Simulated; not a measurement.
# Relaxing rock-salt NbC, an end member of the NbC–TiC series (64 atoms)

Aim: bring rock-salt NbC, an end member of the NbC–TiC series (64 atoms) to a nearby minimum of the energy and see what moves.

Calculated with an electronic-structure code; Kohn-Sham DFT, PBE, PAW (set soft_2), plane waves.

Most raw output is cut from this account.

## Step 1: Starting point

The cell holds 64 atoms: 32 Nb and 32 C. Cell: a = 8.940 Å, b = 8.940 Å, c = 8.940 Å, α = 90.0°, β = 90.0°, γ = 90.0°. It derives from NbC (rock-salt), repeated 2×2×2. Rock-salt NbC, 2 x 2 x 2 conventional cells, 0 of 32 Nb sites given to Ti at random (x = 0.000), lattice by Vegard's rule (a = 4.47 Å); not relaxed, displaced by a Gaussian of 0.02 Å.

## Step 2: Single point at the start

A single point comes first, to see the forces before anything moves.

input.yaml

```yaml
crystal:
  lattice:
    - [8.94, 0.0, 0.0]
    - [0.0, 8.94, 0.0]
    - [0.0, 0.0, 8.94]
  atoms:
    - { symbol: Nb, position: [0.00197, 0.99925, 0.00133] }
    - { symbol: C, position: [0.25228, 0.0028, 0.99901] }
    - { symbol: Nb, position: [0.99948, 0.2515, 0.25089] }
    - { symbol: C, position: [0.25244, 0.25114, 0.25298] }
    - { symbol: Nb, position: [0.24846, 0.00356, 0.24898] }
    - { symbol: C, position: [0.00264, 0.00273, 0.2468] }
    - { symbol: Nb, position: [0.24734, 0.25405, 0.99806] }
    - { symbol: C, position: [0.00019, 0.25343, 0.99864] }
[... 52 atom lines left out ...]
    - { symbol: Nb, position: [0.75097, 0.49885, 0.75092] }
    - { symbol: C, position: [0.50067, 0.50037, 0.74901] }
    - { symbol: Nb, position: [0.74997, 0.75785, 0.49975] }
    - { symbol: C, position: [0.50022, 0.74925, 0.50375] }
kpoints:
  mp_grid: { grid: [2, 2, 2] }
hamiltonian:
  xc: pbe
scf:
  occupations: { method: gaussian, width: 0.025 }
output:
  forces: true
  stress: true
  populations: true
  dos:
    method: { smearing: { sigma: 0.15 } }
    de: 0.1
    projected: { site_lists: { C: [C], Nb: [Nb] } }
  eigenvalues: true
```

Launch:

```bash
$ dft run input.yaml --threads 8 --pin off --max-ram 15872MiB --backend cpu --events-out ev --progress --plain --runs-dir out
```

Run time: 40 s. Hardware: 8 threads of Intel Xeon Platinum 8259CL at 2.50GHz (Skylake/Cascade Lake), shared host; peak memory 7.8 GiB.

The run gave:

```
free energy                             : -153736.2936 eV
free energy per atom                    : -2402.1296 eV/atom
SCF cycles                              : 8
pressure                                : 3.696 GPa
r.m.s. force component                  : 0.2568 eV/Å
longest force                           : 0.8621 eV/Å
Fermi energy                            : 18.58 eV
levels partly filled by over 2 per cent : 13
spilling of the projection              : 0.002827
```

The r.m.s. force component of 0.26 eV/Å and the pressure of 3.7 GPa set the starting point.

Length of the force by element:

| element | coordination | atoms | mean length of the force (eV/Å) | spread | least | most |
| --- | --- | --- | --- | --- | --- | --- |
| C | all | 32 | 0.461 | 0.163 | 0.168 | 0.862 |
| Nb | all | 32 | 0.379 | 0.115 | 0.168 | 0.676 |

## Step 3: Relaxation

The atoms are relaxed in the fixed cell, aiming at the force tolerance of the input.

input.yaml, the sections that differ from step 2:

```yaml
output:
  forces: true
relax:
  f_tol: 0.03
  max_steps: 109
# crystal, kpoints, hamiltonian, scf: as in step 2
```

The job ended after 5.6 min (8 threads; peak memory 8 GiB).

Relaxation path:

| step | energy less that of the first step (eV) | largest force component (eV/Å) |
| --- | --- | --- |
| 1 | 0.0000 | 0.8383 |
| 2 | -0.3134 | 0.5214 |
| 3 | -0.2568 | 0.7424 |
| 4 | -0.5435 | 0.1737 |
| 5 | -0.5683 | 0.1601 |
| 6 | -0.5773 | 0.0916 |
| 7 | -0.5825 | 0.0464 |
| 8 | -0.5847 | 0.0626 |
| 9 | -0.5845 | 0.0854 |
| 10 | -0.5877 | 0.0450 |
| 11 | -0.5881 | 0.0526 |
| 12 | -0.5895 | 0.0284 |
| 13 | -0.5895 | 0.0284 |
| 14 | -0.5901 | 0.0182 |
| 15 | -0.5905 | 0.0190 |
| 16 | -0.5907 | 0.0043 |
| 17 | -0.5907 | 0.0035 |
| 18 | -0.5907 | 0.0012 |

Relaxation steps 3, 9 were tried and not accepted.

The atoms that moved most (Å):

| atom | dx | dy | dz | length |
| --- | --- | --- | --- | --- |
| Nb35 | -0.027 | 0.084 | 0.001 | 0.088 |
| Nb41 | 0.042 | -0.008 | 0.060 | 0.074 |
| Nb7 | -0.001 | -0.056 | 0.039 | 0.068 |
| Nb33 | -0.047 | 0.028 | -0.039 | 0.068 |
| C30 | -0.041 | -0.006 | 0.044 | 0.061 |
| C54 | -0.033 | 0.046 | 0.018 | 0.059 |
| Nb3 | 0.030 | -0.034 | -0.037 | 0.058 |
| C16 | 0.006 | 0.056 | -0.001 | 0.056 |

The relaxation changed the energy by -9.23 meV/atom, and atoms moved by 0.041 Å r.m.s., 0.088 Å at most.

## Step 4: Local order after relaxation

Bonds before and after, by the cutoffs listed below:

| pair | bonds before | bonds after | mean before (Å) | mean after (Å) | spread before (Å) | spread after (Å) |
| --- | --- | --- | --- | --- | --- | --- |
| C-Nb | 192 | 192 | 2.235 | 2.235 | 0.025 | 0.025 |

Density 7.80 g/cm³, 11.16 Å³ an atom.

Pair distribution functions g(r), in bins of 0.2 Å:

| r (Å) | total | C-C | C-Nb | Nb-Nb |
| --- | --- | --- | --- | --- |
| 2.10 | 0.70 | 0.00 | 1.41 | 0.00 |
| 2.30 | 4.63 | 0.00 | 9.25 | 0.00 |
| 2.50 | 0.00 | 0.00 | 0.00 | 0.00 |
| 2.70 | 0.00 | 0.00 | 0.00 | 0.00 |
| 2.90 | 0.00 | 0.00 | 0.00 | 0.00 |
| 3.10 | 4.51 | 10.60 | 0.00 | 7.46 |
| 3.30 | 0.80 | 0.00 | 0.00 | 3.21 |
| 3.50 | 0.00 | 0.00 | 0.00 | 0.00 |
| 3.70 | 0.00 | 0.00 | 0.00 | 0.00 |
| 3.90 | 2.37 | 0.00 | 4.74 | 0.00 |
| 4.10 | 0.00 | 0.00 | 0.00 | 0.00 |
| 4.30 | 0.09 | 0.00 | 0.00 | 0.35 |
| 4.50 | 1.25 | 2.66 | 0.00 | 2.33 |
| 4.70 | 0.00 | 0.00 | 0.00 | 0.00 |
| 4.90 | 2.29 | 0.00 | 4.58 | 0.00 |
| 5.10 | 1.98 | 0.00 | 3.96 | 0.00 |
| 5.30 | 0.00 | 0.00 | 0.00 | 0.00 |
| 5.50 | 3.56 | 7.10 | 0.00 | 7.12 |
| 5.70 | 0.00 | 0.00 | 0.00 | 0.00 |
| 5.90 | 0.00 | 0.00 | 0.00 | 0.00 |
| 6.10 | 0.00 | 0.00 | 0.00 | 0.00 |
| 6.30 | 1.33 | 2.67 | 0.00 | 2.66 |
| 6.50 | 0.00 | 0.00 | 0.00 | 0.00 |
| 6.70 | 2.96 | 0.00 | 5.93 | 0.00 |
| 6.90 | 0.00 | 0.00 | 0.00 | 0.00 |
| 7.10 | 2.14 | 4.26 | 0.00 | 4.27 |
| 7.30 | 0.67 | 0.00 | 1.34 | 0.00 |
| 7.50 | 1.27 | 0.00 | 2.54 | 0.00 |

Bonds by pair of elements; cutoffs follow the first minimum of g(r), held within bounds set by covalent radii, and pairs that aren't listed don't count as bonded:

| pair A-B | cutoff (Å) | bonds | mean length (Å) | spread (Å) | shortest (Å) | B about A | A about B |
| --- | --- | --- | --- | --- | --- | --- | --- |
| C-Nb | 2.81 | 192 | 2.23 | 0.025 | 2.19 | 6 | 6 |

How many atoms have how many bonded neighbours:

| element | mean | 6 |
| --- | --- | --- |
| C | 6 | 32 |
| Nb | 6 | 32 |

Bond angles, per cent of each kind in bins of 5°:

| angle (°) | C-Nb-C | Nb-C-Nb |
| --- | --- | --- |
| 85–90 | 38.3 | 40.0 |
| 90–95 | 41.7 | 40.0 |
| 95–100 | 0.0 | 0.0 |
| 100–105 | 0.0 | 0.0 |
| 105–110 | 0.0 | 0.0 |
| 110–115 | 0.0 | 0.0 |
| 115–120 | 0.0 | 0.0 |
| 120–125 | 0.0 | 0.0 |
| 125–130 | 0.0 | 0.0 |
| 130–135 | 0.0 | 0.0 |
| 135–140 | 0.0 | 0.0 |
| 140–145 | 0.0 | 0.0 |
| 145–150 | 0.0 | 0.0 |
| 150–155 | 0.0 | 0.0 |
| 155–160 | 0.0 | 0.0 |
| 160–165 | 0.0 | 0.0 |
| 165–170 | 0.0 | 0.0 |
| 170–175 | 0.0 | 0.0 |
| 175–180 | 20.0 | 20.0 |

Bond angles (no mean is given where the spread exceeds 20°):

| angle | count | mean (°) | spread (°) |
| --- | --- | --- | --- |
| C-Nb-C | 480 | - | - |
| Nb-C-Nb | 480 | - | - |

For some of the pairs, g(r) has its first main peak near 3.18 Å (C-C), 2.24 Å (C-Nb) and 3.16 Å (Nb-Nb). With the cutoffs above, all C atoms have 6 and all Nb atoms have 6 bonded neighbours.

## Step 5: Single point at the relaxed geometry

The electronic structure is read at the final geometry, in a run of its own.

input.yaml

```yaml
crystal:
  lattice:
    - [8.94, 0.0, 0.0]
    - [0.0, 8.94, 0.0]
    - [0.0, 0.0, 8.94]
  atoms:
    - { symbol: Nb, position: [0.00283, 0.00336, 0.0024] }
    - { symbol: C, position: [0.25059, 0.99999, 7.0e-05] }
    - { symbol: Nb, position: [0.00286, 0.24771, 0.24678] }
    - { symbol: C, position: [0.2506, 0.25007, 0.25016] }
    [... 54 atom lines left out ...]
    - { symbol: Nb, position: [0.49598, 0.7546, 0.74988] }
    - { symbol: C, position: [0.75028, 0.75007, 0.74985] }
    - { symbol: Nb, position: [0.75153, 0.49903, 0.75114] }
    - { symbol: C, position: [0.50051, 0.5003, 0.74985] }
    - { symbol: Nb, position: [0.75032, 0.75457, 0.49558] }
    - { symbol: C, position: [0.50022, 0.75036, 0.49978] }
kpoints:
  mp_grid: { grid: [2, 2, 2] }
hamiltonian:
  xc: pbe
scf:
  occupations: { method: gaussian, width: 0.025 }
output:
  forces: true
  stress: true
  populations: intrinsic
  dos:
    method: { smearing: { sigma: 0.15 } }
    de: 0.1
    projected: { site_lists: { C: [C], Nb: [Nb] } }
  eigenvalues: true
  write_density: true
  write_potential: true
  volumetric_format: npy
  elf: true
```

Elapsed: 45 s, on 8 threads; peak memory 7.8 GiB; 5.2 min of CPU time.

The program notes that the atoms just miss a symmetry operation.

The run gave:

| Property | Result |
| --- | --- |
| free energy | -153736.8843 eV |
| free energy per atom | -2402.1388 eV/atom |
| SCF cycles | 6 |
| pressure | 3.63 GPa |
| r.m.s. force component | 0.00059 eV/Å |
| longest force | 0.00214 eV/Å |
| Fermi energy | 18.6 eV |
| levels partly filled by over 2 per cent | 3 |

Intrinsic-atomic-orbital charges by element:

| element | coordination | atoms | mean charge (e) | spread | least | most |
| --- | --- | --- | --- | --- | --- | --- |
| C | all | 32 | -0.683 | 0.0234 | -0.712 | -0.649 |
| Nb | all | 32 | 0.683 | 0.0045 | 0.679 | 0.698 |

States in the cell by windows of 1 eV, zero at the Fermi level; the larger projections on atomic orbitals stand beside the total:

| from (eV) | to (eV) | total | Nb d | C p | Nb s | C s |
| --- | --- | --- | --- | --- | --- | --- |
| -14 | -13 | 0.3 | 0.0 | 0.0 | 0.2 | 0.1 |
| -13 | -12 | 5.0 | 0.2 | 0.1 | 2.6 | 2.0 |
| -12 | -11 | 28.9 | 8.6 | 0.3 | 4.1 | 14.9 |
| -11 | -10 | 28.7 | 7.1 | 0.4 | 2.1 | 18.0 |
| -10 | -9 | 1.2 | 0.0 | 0.0 | 0.0 | 1.1 |
| -9 | -8 | 0.0 | 0.0 | 0.0 | 0.0 | 0.0 |
| -8 | -7 | 1.0 | 0.4 | 0.4 | 0.2 | 0.0 |
| -7 | -6 | 15.4 | 6.6 | 6.6 | 1.7 | 0.3 |
| -6 | -5 | 29.3 | 11.8 | 13.9 | 2.3 | 0.6 |
| -5 | -4 | 77.7 | 37.3 | 36.0 | 1.0 | 1.2 |
| -4 | -3 | 55.6 | 26.9 | 26.7 | 0.2 | 0.6 |
| -3 | -2 | 6.3 | 3.9 | 2.2 | 0.0 | 0.0 |
| -2 | -1 | 11.8 | 5.4 | 6.1 | 0.0 | 0.0 |
| -1 | 0 | 27.6 | 16.7 | 9.7 | 0.2 | 0.4 |
| 0 | 1 | 18.1 | 15.4 | 2.1 | 0.1 | 0.3 |
| 1 | 2 | 51.3 | 38.6 | 10.4 | 0.5 | 0.9 |

The stored curve holds about 289 of the 544 electrons; the rest, give or take the few that broadening carries across the Fermi level, lie in deeper levels below its range.

The levels nearest the highest filled one (over half full), pooled over k-points and spins:

| level less the highest filled one (eV) | occupation |
| --- | --- |
| -0.0373 | 1.98 |
| -0.0373 | 1.98 |
| -0.0372 | 1.98 |
| -0.0171 | 1.75 |
| 0 | 1.15 |
| 0 | 1.15 |
| 0.0574 | 0.002 |
| 0.0575 | 0.002 |
| 0.0577 | 0.002 |
| 0.0638 | 0.001 |
| 0.0638 | 0.001 |
| 0.0638 | 0.001 |

Electrostatic potential energy in the ac plane at fractional y = 0.000, with atoms of Nb and C within 0.2 Å of it. With pseudopotentials it is smooth inside the atoms' cores, unlike the true potential.

Ten even steps from '0' (-71 eV) to '9' (18 eV), each cell a mean:
```
0269952589620148973379851
4689988899854479998899975
8999999999988899999999998
9999876789999999987689999
5799732369975689852258996
1598510148951279730037973
2699620158962489730037984
8999854579998899864468998
9999998899999999998899999
6899999999976689999999987
2479975799741258985589852
0269840389620037961169730
0379952589731148973379841
4689987899865579998899974
8899999999998899999999998
9999976789999999986689999
5799632369975699852148996
0588510158951279730027972
2698510258963489741037984
7999754579998899975468998
9999988899999999998899999
6789999999987789999999987
1379975799742369986589862
0158830389610048961169840
```
Columns run along a (8.9 Å; values clipped at the 3rd and 97th percentile), rows up along c (8.9 Å). Atoms in or near the plane, at fractional coordinates: Nb at (0.00, 0.00), C at (0.25, 0.00), Nb at (0.25, 0.25), C at (0.00, 0.25), Nb at (0.00, 0.50), C at (0.25, 0.50), Nb at (0.25, 0.75), C at (0.00, 0.75), Nb at (0.50, 0.00), C at (0.75, 0.00), Nb at (0.75, 0.25), C at (0.50, 0.25), Nb at (0.50, 0.50), C at (0.75, 0.50) and more.

Valence density in the ac plane at fractional y = 0.000, with atoms of Nb and C within 0.2 Å of it. It is the smooth field of the valence electrons, not physical close to the nuclei.

Ten even steps from '0' (0.2 e/Å³) to '9' (5.0 e/Å³), each cell a mean:
```
9720123210289950012210049
4200011100035410001100013
0000000000001100000000000
1000012200001000012200000
2100168720012210147740012
3210399940123310279971012
2200289840023210169961012
1100035310011100025520001
0000000000000000000000000
2100001000013210001100002
8410012200158840012210037
9820123210289961023320169
9720122210169951012210159
5300011100024410001100025
1000000000000000000000001
1000012100000000012210000
2100268620012210048851012
3210499940123310179972013
3210389830022210159961012
1100145410011100024420001
0000001000000000000000000
2100001000012100000100002
8610022200157620012210037
9930123210389951023320159
```
Columns run along a (8.9 Å), rows up along c (8.9 Å). Atoms in or near the plane, at fractional coordinates: Nb at (0.00, 0.00), C at (0.25, 0.00), Nb at (0.25, 0.25), C at (0.00, 0.25), Nb at (0.00, 0.50), C at (0.25, 0.50), Nb at (0.25, 0.75), C at (0.00, 0.75), Nb at (0.50, 0.00), C at (0.75, 0.00), Nb at (0.75, 0.25), C at (0.50, 0.25), Nb at (0.50, 0.50), C at (0.75, 0.50) and more.

Mean intrinsic-atomic-orbital charges: C -0.68, Nb +0.68 e.

The surroundings of C26, whose charge lies farthest from its element's mean, nearest first, numbered as they follow in the input and with coordinates relative to it.

| atom | x | y | z | distance (Å) | bonds | intrinsic-atomic-orbital charge (e) |
| --- | --- | --- | --- | --- | --- | --- |
| C26 | 0.00 | 0.00 | 0.00 | 0.00 | 6 | -0.65 |
| Nb57 | 2.19 | 0.00 | -0.04 | 2.20 | 6 | 0.68 |
| Nb31 | 0.00 | 2.20 | 0.04 | 2.20 | 6 | 0.68 |
| Nb25 | -2.20 | 0.00 | 0.02 | 2.20 | 6 | 0.69 |
| Nb15 | 0.00 | -2.20 | -0.02 | 2.20 | 6 | 0.69 |
| Nb29 | -0.01 | 0.02 | 2.21 | 2.22 | 6 | 0.68 |
| Nb21 | 0.02 | -0.01 | -2.22 | 2.22 | 6 | 0.68 |
| C28 | 0.00 | 2.23 | 2.23 | 3.16 | 6 | -0.65 |
| C64 | 2.23 | 2.23 | 0.00 | 3.16 | 6 | -0.68 |
| C54 | 2.23 | 0.00 | -2.23 | 3.16 | 6 | -0.65 |
| C48 | 2.23 | -2.24 | 0.00 | 3.16 | 6 | -0.68 |
| C32 | -2.24 | 2.23 | 0.00 | 3.16 | 6 | -0.68 |
| C62 | 2.24 | 0.00 | 2.24 | 3.16 | 6 | -0.71 |

The column of bonds counts only the pairs C-Nb within 2.81 Å; other neighbours, such as metal atoms beside each other in a compound, aren't counted, and periodic images can show an atom twice.

## Step 6: Outcome

```json
{
 "energy change in the relaxation": "-9.23 meV/atom",
 "r.m.s. displacement": "0.041 Å",
 "largest displacement": "0.088 Å",
 "free energy per atom": "-2402.1388 eV/atom",
 "density": "7.803 g/cm³",
 "pressure": "3.63 GPa",
 "r.m.s. force component": "0.00059 eV/Å",
 "wall time of the 3 DFT runs": "7 min"
}
```

What this shows: Relaxation lowers the energy by 9.23 meV/atom and moves atoms by 0.041 Å r.m.s.; the r.m.s. force component goes from 0.26 to 5.9e-4 eV/Å, the pressure goes from 3.7 to 3.6 GPa. By the final cutoffs no bond was broken or made. The r.m.s. move is of the size of the random displacements put into the start (0.035 Å r.m.s. in three dimensions). First to last step the energy falls by 0.591 eV; the largest move, 0.09 Å, is that of Nb35. Judged within 0.08 Å, the space group went from Cm to R-3m. With the cutoffs above, all C atoms have 6 and all Nb atoms have 6 bonded neighbours. 3 levels are partly filled, by over 2 % (on the run's k-points): no clear gap opens at this level.

What to keep in mind: The pressure of 3.6 GPa means that a free cell would grow at this level.

[Logs are printed without paths, hosts, clocks, repeated set-up lines and the standing remarks that a program may print on its own settings, such as how far it seeks lower states.]

[Hosts, paths, dates, database ids (printed as entryN), source tags and the programs' standing remarks are cut or masked in the printed files.]
